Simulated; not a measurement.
# S on Ru(0001): change of the work function

Aim: the work function of Ru(0001) at several coverages of S (fcc site), and the dipole that each adsorbate carries.

Calculated with an electronic-structure code; plane-wave DFT, PBE, built-in PAW.

## (1) Starting point

The cell holds 4 atoms: 4 Ru. Its edges and angles: a = 2.700 Å, b = 2.700 Å, c = 24.415 Å, α = 90.0°, β = 90.0°, γ = 60.0°. Vacuum lies along c.

Coordinates:

```cif
data_structure
_symmetry_space_group_name_H-M 'P 1'
_symmetry_Int_Tables_number 1
_cell_length_a 2.7000
_cell_length_b 2.7000
_cell_length_c 24.4152
_cell_angle_alpha 90.000
_cell_angle_beta 90.000
_cell_angle_gamma 60.000
_cell_volume 154.14
loop_
_atom_site_label
_atom_site_type_symbol
_atom_site_fract_x
_atom_site_fract_y
_atom_site_fract_z
_atom_site_occupancy
Ru1 Ru 0.66667 0.66667 0.36862 1
Ru2 Ru 0.00000 0.00000 0.45621 1
Ru3 Ru 0.66667 0.66667 0.54379 1
Ru4 Ru 0.00000 0.00000 0.63138 1
```

## (2) The clean slab

The bare slab comes first, as the zero from which every change is counted. The two lowest layers are held at bulk places and the upper ones relax. The dipole correction removes the false field that a one-sided slab makes across the periodic vacuum, so each face gets a flat vacuum level of its own.

The input, input.yaml:

```yaml
crystal:
  lattice:
    - [2.7, 0.0, 0.0]
    - [1.35, 2.3382685902, 0.0]
    - [0.0, 0.0, 24.4152]
  atoms:
    - { symbol: Ru, position: [0.6666666667, 0.6666666667, 0.3686228251] }
    - { symbol: Ru, position: [0.0, 0.0, 0.4562076084] }
    - { symbol: Ru, position: [0.6666666667, 0.6666666667, 0.5437923916] }
    - { symbol: Ru, position: [0.0, 0.0, 0.6313771749] }
kpoints:
  mp_grid: { grid: [12, 12, 1] }
hamiltonian:
  xc: pbe
scf:
  occupations: { method: fermi_dirac, width: 0.1 }
  convergence: { dr2_threshold: 1.0e-08 }
efield:
  axis: 3
  dipole_correction: true
  ramp_position: 0.97
  ramp_width: 0.06
relax:
  f_tol: 0.02
  max_steps: 60
  constraints: [{ sites: [0, 1] }]
output:
  write_potential: true
  write_density: true
  volumetric_format: npy
```

The run is started by

```console
$ dft run input.yaml --threads 4 --pin off --max-ram 6144MiB --backend cpu --events-out ev --progress --plain --runs-dir out
```

Numbers of over 12 decimals in the logs are rounded to 6 here.

What it wrote:

```text
Engine: dft, aarch64-unknown-linux-gnu
Pseudopotentials: kind: paw
Pseudopotential: Ru, paw, valence charge 16, recommended cutoff 420 eV (normal), Ru.paw
Functional definition: PBE
  parameter kappa = 0.804
  parameter beta = 0.066725
  exchange = pbe_x(kappa = kappa, mu = beta*pi^2/3)
  correlation = pbe_c(beta = beta)
Crystal: 4 atoms, lattice volume = 154.141 Å³
Basis set: ecut = 420 eV, 3063 PW (Γ), exchange–correlation on 40×40×360 points (8 copies of the dense FFT grid, shifted against one another)
Bands: 39, of which v1, the nominal top of the filled ones, is band 32 counted from 1 (31 counted from 0)
Symmetry: 6 space group operations
k-points: 19 of 144 (time reversal used)
Non-local potential: Ru, projectors of the file, l = 0: 3, l = 1: 2, l = 2: 2, l = 3: 1
PAW form: soft (Blöchl's): semilocal exchange-correlation on the pseudo side does not see the compensation charge
PAW one-centre angular grid: Ru, 590 points (default); XC on 64 Gauss nodes
Initial density: superposition of atomic densities (neutral atoms: chi_scale 0, normalization atom), corrected by the library's trained network
Initial wavefunctions: pseudopotential atomic-orbital guess
Functional: x = pbe(κ = 0.804, μ = 0.219515), c = pbe(β = 0.066725)
SCF iter   1: F=—  HF=-23512.726011 eV  |F-HF|=—  |Δ(HF+E_count)|=         —  Δρ=8.02e-3  dr2=4.20e-1  ethr=1.77e-3  p=0.000 e·Å  D=2.55e-14 V/Å  ΔV_dip=-0.00 eV  dr2_dipole=4.18e-8  V_vac-E_F(+/−)=4.75/4.75 eV  ⟨swp⟩=7.4  Hψ=3258  notcnv=0
efield: sawtooth ramp at fractional position 0.9700 (set: `efield.ramp_position`, or a place that a band, a saddle search or an elastic batch's reference lends), width 0.0600; the density the first Hamiltonian is built on has a dipole p = 0.000 e·Å; the dipole correction subtracts the counter field D = 2.55e-14 V/Å, which shifts the + side's vacuum level by -0.00 eV against the − side's; the planar-averaged density in the ramp window peaks in size at 5.1e-6 e/Å³
preconditioner: auto → LDOS  [metal: Δε(μ)=0.040 eV  Ē_g=4.722 eV  σ=0.100 eV  W_gap=0.10  n_scr=18 (ndim 8)  ℏωp=16.9 eV  f_vac=0.584  D(μ)=4.50/eV (n_scr^D=16)  β→1.0]
SCF iter   2: F=—  HF=-23512.720745 eV  |F-HF|=—  |Δ(HF+E_count)|=   5.27e-3  Δρ=3.31e-3  dr2=3.80e-2  ethr=6.57e-4  p=-0.000 e·Å  D=-1.91e-5 V/Å  ΔV_dip=0.00 eV  dr2_dipole=4.73e-7  V_vac-E_F(+/−)=5.00/5.00 eV  ⟨swp⟩=1.5  Hψ=919  notcnv=0
SCF iter   3: F=—  HF=-23512.717886 eV  |F-HF|=—  |Δ(HF+E_count)|=   2.86e-3  Δρ=6.79e-4  dr2=8.55e-4  ethr=5.94e-5  p=-0.000 e·Å  D=-7.45e-6 V/Å  ΔV_dip=0.00 eV  dr2_dipole=3.12e-7  V_vac-E_F(+/−)=5.05/5.05 eV  ⟨swp⟩=2.0  Hψ=932  notcnv=0
SCF iter   4: F=—  HF=-23512.717814 eV  |F-HF|=—  |Δ(HF+E_count)|=   7.16e-5  Δρ=1.58e-4  dr2=1.09e-4  ethr=1.34e-6  p=-0.000 e·Å  D=-6.72e-6 V/Å  ΔV_dip=0.00 eV  dr2_dipole=3.71e-8  V_vac-E_F(+/−)=5.07/5.07 eV  ⟨swp⟩=2.1  Hψ=1171  notcnv=0
SCF iter   5: F=—  HF=-23512.717807 eV  |F-HF|=—  |Δ(HF+E_count)|=   7.22e-6  Δρ=5.25e-5  dr2=8.28e-6  ethr=1.71e-7  p=0.000 e·Å  D=1.09e-6 V/Å  ΔV_dip=-0.00 eV  dr2_dipole=6.52e-10  V_vac-E_F(+/−)=5.08/5.08 eV  ⟨swp⟩=2.2  Hψ=1114  notcnv=0
SCF iter   6: F=—  HF=-23512.717808 eV  |F-HF|=—  |Δ(HF+E_count)|=   7.84e-7  Δρ=2.85e-5  dr2=1.76e-6  ethr=1.29e-8  p=-0.000 e·Å  D=-2.98e-6 V/Å  ΔV_dip=0.00 eV  dr2_dipole=1.16e-11  V_vac-E_F(+/−)=5.09/5.09 eV  ⟨swp⟩=3.0  Hψ=1433  notcnv=0
SCF iter   7: F=—  HF=-23512.717807 eV  |F-HF|=—  |Δ(HF+E_count)|=   1.27e-7  Δρ=8.99e-6  dr2=2.28e-7  ethr=2.75e-9  p=0.000 e·Å  D=5.84e-8 V/Å  ΔV_dip=-0.00 eV  dr2_dipole=4.45e-11  V_vac-E_F(+/−)=5.09/5.09 eV  ⟨swp⟩=2.5  Hψ=1217  notcnv=0
SCF iter   8: F=—  HF=-23512.717808 eV  |F-HF|=—  |Δ(HF+E_count)|=   1.93e-7  Δρ=3.54e-6  dr2=2.81e-8  ethr=3.56e-10  p=-0.000 e·Å  D=-1.02e-7 V/Å  ΔV_dip=0.00 eV  dr2_dipole=1.70e-14  V_vac-E_F(+/−)=5.09/5.09 eV  ⟨swp⟩=2.8  Hψ=1346  notcnv=0
SCF iter   9: F=-23512.717808 eV  HF=-23512.717808 eV  |F-HF|=1.65e-9  |Δ(HF+E_count)|=   2.22e-8  Δρ=1.12e-6  dr2=1.93e-9  ethr=1.56e-11  p=-0.000 e·Å  D=-1.49e-7 V/Å  ΔV_dip=0.00 eV  dr2_dipole=2.06e-13  V_vac-E_F(+/−)=5.09/5.09 eV  ⟨swp⟩=10.6  Hψ=5507  notcnv=0
SCF 1 converged in 9 iterations: F = -23512.717808 eV  dr2 = 1.93e-9
  greatest PAW one-centre occupation: 0.998 electrons in one spin orbital (limit 2), on the Ru atom at site 3 (counted from 0), in its partial waves of l = 0
relax step   1: F+E_penalty+E_count = -23512.71780769 eV  Δ(F+E_penalty+E_count) = +0.000e0 eV  max|allowed force component| = 5.365e-1 eV/Å  Δτ_max = 0.0000 Å  (9 SCF iters, accepted)
Initial density: handed on by an earlier stage of this run
Initial wavefunctions: those handed on with the density
iter 1 solved again at ethr=2.79e-4 eV; its pass at ethr=3.10e-3 eV (dr2=1.79e-1 eV) is discarded
SCF iter   1: F=—  HF=-23512.732681 eV  |F-HF|=—  |Δ(HF+E_count)|=         —  Δρ=4.18e-3  dr2=1.61e-1  ethr=2.79e-4  p=-0.000 e·Å  D=-3.92e-8 V/Å  ΔV_dip=0.00 eV  dr2_dipole=5.05e-2  V_vac-E_F(+/−)=5.08/5.08 eV  ⟨swp⟩=1.4  Hψ=2246  notcnv=0
efield: sawtooth ramp at fractional position 0.9700 (set: `efield.ramp_position`, or a place that a band, a saddle search or an elastic batch's reference lends), width 0.0600; the density the first Hamiltonian is built on has a dipole p = -0.000 e·Å; the dipole correction subtracts the counter field D = -3.92e-8 V/Å, which shifts the + side's vacuum level by +0.00 eV against the − side's; the planar-averaged density in the ramp window peaks in size at 1.2e-6 e/Å³
preconditioner: auto → LDOS  [metal: Δε(μ)=0.011 eV  Ē_g=4.777 eV  σ=0.100 eV  W_gap=0.03  n_scr=18 (ndim 8)  ℏωp=16.9 eV  f_vac=0.589  D(μ)=4.80/eV (n_scr^D=18)  β→1.0]
SCF iter   2: F=—  HF=-23512.729634 eV  |F-HF|=—  |Δ(HF+E_count)|=   3.05e-3  Δρ=1.47e-3  dr2=8.73e-3  ethr=2.51e-4  p=0.001 e·Å  D=1.54e-3 V/Å  ΔV_dip=-0.04 eV  dr2_dipole=1.08e-3  V_vac-E_F(+/−)=5.04/5.07 eV  ⟨swp⟩=1.8  Hψ=865  notcnv=0
SCF iter   3: F=—  HF=-23512.729688 eV  |F-HF|=—  |Δ(HF+E_count)|=   5.40e-5  Δρ=1.46e-3  dr2=8.06e-3  ethr=1.36e-5  p=0.002 e·Å  D=1.78e-3 V/Å  ΔV_dip=-0.04 eV  dr2_dipole=1.74e-4  V_vac-E_F(+/−)=5.04/5.08 eV  ⟨swp⟩=2.9  Hψ=1565  notcnv=0
SCF iter   4: F=—  HF=-23512.727755 eV  |F-HF|=—  |Δ(HF+E_count)|=   1.93e-3  Δρ=1.69e-4  dr2=7.46e-5  ethr=1.26e-5  p=0.001 e·Å  D=1.75e-3 V/Å  ΔV_dip=-0.04 eV  dr2_dipole=2.30e-6  V_vac-E_F(+/−)=5.03/5.07 eV  ⟨swp⟩=2.4  Hψ=1137  notcnv=0
SCF iter   5: F=—  HF=-23512.727757 eV  |F-HF|=—  |Δ(HF+E_count)|=   2.03e-6  Δρ=6.38e-5  dr2=1.06e-5  ethr=1.17e-7  p=0.001 e·Å  D=1.73e-3 V/Å  ΔV_dip=-0.04 eV  dr2_dipole=2.00e-7  V_vac-E_F(+/−)=5.03/5.07 eV  ⟨swp⟩=3.2  Hψ=1576  notcnv=0
SCF iter   6: F=—  HF=-23512.727763 eV  |F-HF|=—  |Δ(HF+E_count)|=   5.90e-6  Δρ=2.64e-5  dr2=1.28e-6  ethr=1.66e-8  p=0.001 e·Å  D=1.75e-3 V/Å  ΔV_dip=-0.04 eV  dr2_dipole=6.23e-9  V_vac-E_F(+/−)=5.03/5.07 eV  ⟨swp⟩=2.3  Hψ=1096  notcnv=0
SCF iter   7: F=—  HF=-23512.727764 eV  |F-HF|=—  |Δ(HF+E_count)|=   6.93e-7  Δρ=6.73e-6  dr2=1.28e-7  ethr=2.01e-9  p=0.002 e·Å  D=1.77e-3 V/Å  ΔV_dip=-0.04 eV  dr2_dipole=1.80e-8  V_vac-E_F(+/−)=5.03/5.07 eV  ⟨swp⟩=3.2  Hψ=1481  notcnv=0
SCF iter   8: F=—  HF=-23512.727764 eV  |F-HF|=—  |Δ(HF+E_count)|=   1.54e-7  Δρ=2.57e-6  dr2=1.73e-8  ethr=2.01e-10  p=0.002 e·Å  D=1.76e-3 V/Å  ΔV_dip=-0.04 eV  dr2_dipole=5.74e-11  V_vac-E_F(+/−)=5.03/5.07 eV  ⟨swp⟩=2.6  Hψ=1265  notcnv=0
SCF iter   9: F=-23512.727764 eV  HF=-23512.727764 eV  |F-HF|=1.10e-8  |Δ(HF+E_count)|=   8.54e-8  Δρ=8.42e-7  dr2=1.45e-9  ethr=1.56e-11  p=0.002 e·Å  D=1.77e-3 V/Å  ΔV_dip=-0.04 eV  dr2_dipole=8.76e-11  V_vac-E_F(+/−)=5.03/5.07 eV  ⟨swp⟩=10.9  Hψ=5451  notcnv=0
SCF 2 converged in 9 iterations: F = -23512.727764 eV  dr2 = 1.45e-9
relax step   2: F+E_penalty+E_count = -23512.72776402 eV  Δ(F+E_penalty+E_count) = -9.956e-3 eV  max|allowed force component| = 2.640e-1 eV/Å  Δτ_max = 0.0631 Å  (9 SCF iters, accepted)
SCF iter   1: F=—  HF=-23512.732127 eV  |F-HF|=—  |Δ(HF+E_count)|=         —  Δρ=2.15e-3  dr2=4.13e-2  ethr=5.39e-4  p=0.002 e·Å  D=1.77e-3 V/Å  ΔV_dip=-0.04 eV  dr2_dipole=1.13e-2  V_vac-E_F(+/−)=5.03/5.08 eV  ⟨swp⟩=2.5  Hψ=1222  notcnv=0
efield: sawtooth ramp at fractional position 0.9700 (set: `efield.ramp_position`, or a place that a band, a saddle search or an elastic batch's reference lends), width 0.0600; the density the first Hamiltonian is built on has a dipole p = 0.002 e·Å; the dipole correction subtracts the counter field D = 1.77e-3 V/Å, which shifts the + side's vacuum level by -0.04 eV against the − side's; the planar-averaged density in the ramp window peaks in size at 1.5e-6 e/Å³
preconditioner: auto → LDOS  [metal: Δε(μ)=0.014 eV  Ē_g=4.748 eV  σ=0.100 eV  W_gap=0.03  n_scr=18 (ndim 8)  ℏωp=16.9 eV  f_vac=0.586  D(μ)=4.73/eV (n_scr^D=18)  β→1.0]
SCF iter   2: F=—  HF=-23512.731430 eV  |F-HF|=—  |Δ(HF+E_count)|=   6.97e-4  Δρ=7.28e-4  dr2=2.45e-3  ethr=6.45e-5  p=0.001 e·Å  D=1.56e-3 V/Å  ΔV_dip=-0.04 eV  dr2_dipole=5.81e-4  V_vac-E_F(+/−)=5.04/5.08 eV  ⟨swp⟩=1.3  Hψ=911  notcnv=0
SCF iter   3: F=—  HF=-23512.731343 eV  |F-HF|=—  |Δ(HF+E_count)|=   8.72e-5  Δρ=6.75e-4  dr2=1.60e-3  ethr=3.83e-6  p=0.001 e·Å  D=1.09e-3 V/Å  ΔV_dip=-0.03 eV  dr2_dipole=1.21e-4  V_vac-E_F(+/−)=5.05/5.07 eV  ⟨swp⟩=3.1  Hψ=1548  notcnv=0
SCF iter   4: F=—  HF=-23512.731020 eV  |F-HF|=—  |Δ(HF+E_count)|=   3.23e-4  Δρ=9.48e-5  dr2=2.67e-5  ethr=2.50e-6  p=0.001 e·Å  D=1.20e-3 V/Å  ΔV_dip=-0.03 eV  dr2_dipole=7.96e-8  V_vac-E_F(+/−)=5.05/5.07 eV  ⟨swp⟩=2.0  Hψ=1076  notcnv=0
SCF iter   5: F=—  HF=-23512.731020 eV  |F-HF|=—  |Δ(HF+E_count)|=   6.03e-7  Δρ=2.91e-5  dr2=1.95e-6  ethr=4.17e-8  p=0.001 e·Å  D=1.21e-3 V/Å  ΔV_dip=-0.03 eV  dr2_dipole=2.55e-7  V_vac-E_F(+/−)=5.04/5.07 eV  ⟨swp⟩=3.1  Hψ=1467  notcnv=0
SCF iter   6: F=—  HF=-23512.731025 eV  |F-HF|=—  |Δ(HF+E_count)|=   4.88e-6  Δρ=1.06e-5  dr2=2.20e-7  ethr=3.05e-9  p=0.001 e·Å  D=1.21e-3 V/Å  ΔV_dip=-0.03 eV  dr2_dipole=2.08e-9  V_vac-E_F(+/−)=5.05/5.07 eV  ⟨swp⟩=2.2  Hψ=1072  notcnv=0
SCF iter   7: F=—  HF=-23512.731026 eV  |F-HF|=—  |Δ(HF+E_count)|=   3.04e-7  Δρ=3.59e-6  dr2=4.54e-8  ethr=3.44e-10  p=0.001 e·Å  D=1.20e-3 V/Å  ΔV_dip=-0.03 eV  dr2_dipole=5.43e-9  V_vac-E_F(+/−)=5.05/5.07 eV  ⟨swp⟩=2.9  Hψ=1360  notcnv=0
SCF iter   8: F=-23512.731026 eV  HF=-23512.731026 eV  |F-HF|=2.10e-8  |Δ(HF+E_count)|=   4.07e-8  Δρ=1.12e-6  dr2=4.97e-9  ethr=1.56e-11  p=0.001 e·Å  D=1.20e-3 V/Å  ΔV_dip=-0.03 eV  dr2_dipole=1.47e-10  V_vac-E_F(+/−)=5.05/5.08 eV  ⟨swp⟩=10.9  Hψ=5658  notcnv=0
SCF 3 converged in 8 iterations: F = -23512.731026 eV  dr2 = 4.97e-9
relax step   3: F+E_penalty+E_count = -23512.73102571 eV  Δ(F+E_penalty+E_count) = -3.262e-3 eV  max|allowed force component| = 1.726e-2 eV/Å  Δτ_max = 0.0292 Å  (8 SCF iters, accepted)
NSCF: frozen V_eff on 19 k-points
the band table was solved once a step of the walk had ended and its energy, with any forces and stress, was formed, with the checks that follow a solve (3207 applications of the Hamiltonian). They found nothing against the state; the energy, forces and stress were not computed again (output.eigenvalues in the input reference)
WARN: The input density's exchange-correlation potential varies sharply where the density is thin. Do not read a vacuum level from v_tot or v_xc, or from such a field of the output density. On a cell that repeats whose density bears no net charge and no dipole along the vacuum's axis use v_es (v_loc + v_h of the components); under efield.dipole_correction with no amplitude use v_es + v_field, which holds any external [...]
SCF converged after 8 iterations
Free energy (F): -23512.731026 eV
Harris-Foulkes:  -23512.731026 eV  (|F-HF|=2.10e-8)
Internal energy: -23512.573717 eV  (E = F + TS)
E sigma→0 (E₀):  -23512.652371 eV
Entropy (-TS):   -0.157309 eV (-39.327 meV/atom)
Fermi energy:    5.070094 eV
Dipole field:    D = 0.001218 V/Å  (p = 0.001038 e·Å, saw-weighted, corrected)
Work function:   Φ+ = 5.0457 eV   Φ− = 5.0754 eV
Levels:          The Fermi level and band energies are counted from a zero that moves with the ramp; work functions are not
--- Per-component energies (eV) ---
  E_band       = -1382.396250
  E_kinetic    = 2053.424202
  E_local      = -108450.119539  (includes V_loc(G=0)·N_el)
  E_nonlocal   = 1374.134429
  E_hartree    = 52740.331170
  E_xc         = -759.224491
  E_vxc        = -952.769082  (∫ρ·V_xc dr)
  E_paw        = -13843.557206  (= ΣΔE_a)
  E_vpaw       = -887.740778  (= ΣTr[D̂ρ^β])
  E_aug_tail   = -0.000773  (compensation charges beyond the density's cutoff)
  E_efield     = 0.000001  (sawtooth field / dipole correction)
  E_vefield    = 0.000284  (∫n·V_field dr)
  E_ewald      = 43372.438490
  E_smearing   = -0.157309  (= −TS)
  E_closure    = -0.000000  (closes the sum)
  Σ components = -23512.731026   (vs F -23512.731026, Δ=0.00e0)
--- Forces (eV/Å), atoms counted from 1 ---
  atom   1  Ru     0.00000000    -0.00000000     0.47191100
  atom   2  Ru    -0.00000000     0.00000000    -0.45864794
  atom   3  Ru    -0.00000000    -0.00000000    -0.01725956
  atom   4  Ru    -0.00000000    -0.00000000     0.00398370
  max |Σ_I F_I| component: 1.28e-5 eV/Å
--- Band table (eV; the first three rows and the last of 19) ---
  k-point 0: bands = [... 28 lower, 3.1032, 3.1032, 3.3035, 4.2564, 4.2564, 5.1708, 5.2356, 5.2356, ... 3 higher]
  k-point 1: bands = [... 28 lower, 3.1352, 3.2707, 3.3655, 4.0857, 4.2001, 4.6895, 4.9614, 5.1771, ... 3 higher]
  k-point 2: bands = [... 28 lower, 3.2004, 3.4733, 3.6256, 3.7607, 4.0789, 4.3168, 4.8058, 5.0858, ... 3 higher]
  k-point 18: bands = [... 28 lower, 3.0217, 3.8651, 4.4540, 5.7029, 5.7380, 5.7613, 6.1990, 6.2368, ... 3 higher]
--- Relaxed structure (3 steps of the walk, 3 accepted, 0 SCFs on fresh bases) ---
  F+E_penalty+E_count = -23512.73102571 eV   max|allowed force component| = 1.726e-2 eV/Å
  atoms:
    - { symbol: Ru, position: [0.666667, 0.666667, 0.3686228251] }
    - { symbol: Ru, position: [0.0, 0.0, 0.456208] }
    - { symbol: Ru, position: [0.666667, 0.666667, 0.544587] }
    - { symbol: Ru, position: [-1.39364845673726e-18, 0, 0.629989] }
```

It took 11 s on 4 threads of Arm Neoverse V1, shared host; peak memory 0.53 GiB; 40 s of CPU time.

Step by step:

| step | energy less that of the first step (eV) | largest force component (eV/Å) |
| --- | --- | --- |
| 1 | 0.0000 | 0.5365 |
| 2 | -0.0100 | 0.2640 |
| 3 | -0.0132 | 0.0173 |

Forces are held to the 6 operations that the run works with; a distortion that breaks them can't arise in this run.

The atoms that moved most (Å):

| atom | dx | dy | dz | length |
| --- | --- | --- | --- | --- |
| Ru4 | 0.000 | 0.000 | -0.034 | 0.034 |
| Ru3 | 0.000 | 0.000 | 0.019 | 0.019 |

The relaxed structure:

```cif
data_structure
_symmetry_space_group_name_H-M 'P 1'
_symmetry_Int_Tables_number 1
_cell_length_a 2.7000
_cell_length_b 2.7000
_cell_length_c 24.4152
_cell_angle_alpha 90.000
_cell_angle_beta 90.000
_cell_angle_gamma 60.000
_cell_volume 154.14
loop_
_atom_site_label
_atom_site_type_symbol
_atom_site_fract_x
_atom_site_fract_y
_atom_site_fract_z
_atom_site_occupancy
Ru1 Ru 0.66667 0.66667 0.36862 1
Ru2 Ru 0.00000 0.00000 0.45621 1
Ru3 Ru 0.66667 0.66667 0.54459 1
Ru4 Ru 0.00000 0.00000 0.62999 1
```

Numbers from this step:

| Quantity | Value |
| --- | --- |
| energy at zero smearing | -23512.6524 eV |
| work function, upper face | 5.046 eV |
| work function, lower face | 5.075 eV |
| dipole along the normal | 0.001038 e·Å |
| step between the vacuum levels | -0.02975 eV |

Running mean over 2.138 Å of the planar mean; the ramp of the sawtooth is left out. The electron's electrostatic potential energy less the Fermi level by z:

z (Å), electron's electrostatic potential energy less the Fermi level (eV) and a bar from the least value:
```
        3        5.1 ##############################
        4        5.1 ##############################
        5        5.1 ##############################
        6        5.0 ##############################
        7        3.9 ############################
        8       -6.3 #############
        9      -14.2 ##
       10      -14.6 #
       11      -14.8 #
       12      -14.6 #
       13      -14.9 #
       14      -15.4 
       15      -14.8 #
       16      -11.4 ######
       17        1.8 #########################
       18        4.8 ##############################
       19        5.0 ##############################
       20        5.0 ##############################
       21        5.0 ##############################
```

The relaxation took 3 steps and lowered the energy by 0.013 eV; the largest force on the free atoms ends at 0.017 eV/Å.

The work function of the upper face is 5.05 eV.

[end of part 1 of 3]

[Logs are printed without paths, hosts, clocks, repeated set-up lines and the standing remarks that a program may print on its own settings, such as how far it seeks lower states.]

[Hosts, paths, dates, database ids (printed as entryN), source tags and the programs' standing remarks are cut or masked in the printed files.]

[Maps of the electrostatic potential energy from the program leave out the sawtooth potential of an applied field or a dipole correction, so their vacuum need not be flat; planar profiles and work functions include it.]
